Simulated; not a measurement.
## VSi2P4 bilayer, AB: dipole of the cell against applied field, fitted and tested on a withheld row

System: VSi2P4 bilayer, AB, 8 P, 4 Si and 2 V in the cell. Cell as run: a = 3.487, b = 3.487, c = 39.359 Å, angles 90.0, 90.0, 120.0°, 14 atoms. From the study “VSi2P4 bilayer (AB) in a perpendicular field”.

Method: plane-wave DFT, PBE+U-D4, built-in PAW; response to a field along the normal, atoms held. The program's warnings: filled band counts differ across k points, stability check not made and vacuum below Fermi. Semilocal functionals give gaps that are too small, and excitons are not included. The outer anions sit over the metal atoms, one of several polytypes of such layers and not the lowest for every compound.

The table, with one value held back:

```
applied field (V/Å)  dipole of the cell (e·Å)
               -0.3                    -0.400
               -0.1                    -0.133
                  0                         ?
                0.1                     0.132
                0.5                     0.668
```

Q: What dipole of the cell should the row at applied field = 0 V/Å hold? Fit a suitable law to the other rows.

**Law.** In a weak field the induced dipole is proportional to the field, so the points should lie on a straight line whose intercept is the permanent dipole. In symbols, p = c0 + c1 F, with dipole of the cell in e·Å.

**Fit.** Least squares on 4 rows: the means are 0.05 for F and 0.06675 for the value; the sums about the means are Sxx = 0.35 and Sxy = 0.46715. So c1 = Sxy/Sxx = 1.33471 and c0 = 0.06675 − c1 × 0.05 = 1.4286e-5.

| applied field (V/Å) | computed | fit | computed − fit |
| --- | --- | --- | --- |
| -0.3 | -0.400 | -0.4004 | 0.0004 |
| -0.1 | -0.133 | -0.1335 | 0.0005 |
| 0.1 | 0.132 | 0.1335 | -0.0015 |
| 0.5 | 0.668 | 0.6674 | 0.0006 |

The slope, 1.33 e Å²/V, is the response of the cell; times 14.40 eV Å it is a polarisability volume α of 19.2 Å³. Over the cell's area of 10.53 Å², 4πα/A = 22.9 Å, which in a slab model is d (1 − 1/ε).

**Prediction.** At applied field = 0 V/Å the law predicts 0.0000 e·Å. The computed value is -0.001 e·Å, 0.0010 below the prediction. The row lies between fitted rows, so this is an interpolation. The miss is about equal to the rms residual of the fit, 0.0009.

Measured cost of this study's runs, whether or not they are used above (PBE+U-D4, spin-polarised, VSi2P4, 14 atoms, k-mesh 18×18×1, cutoff 420 eV), all on 4 threads of Arm Neoverse V1, shared host:

| run | runs | wall time |
| --- | --- | --- |
| SCF, bands and DOS | 2 | 5.6 min each |
| SCF and bands | 3 | 4.3 to 5.4 min each |

[Logs are printed without paths, hosts, clocks, repeated set-up lines and the standing remarks that a program may print on its own settings, such as how far it seeks lower states.]

[Hosts, paths, dates, database ids (printed as entryN), source tags and the programs' standing remarks are cut or masked in the printed files.]

[Maps of the electrostatic potential energy from the program leave out the sawtooth potential of an applied field or a dipole correction, so their vacuum need not be flat; planar profiles and work functions include it.]
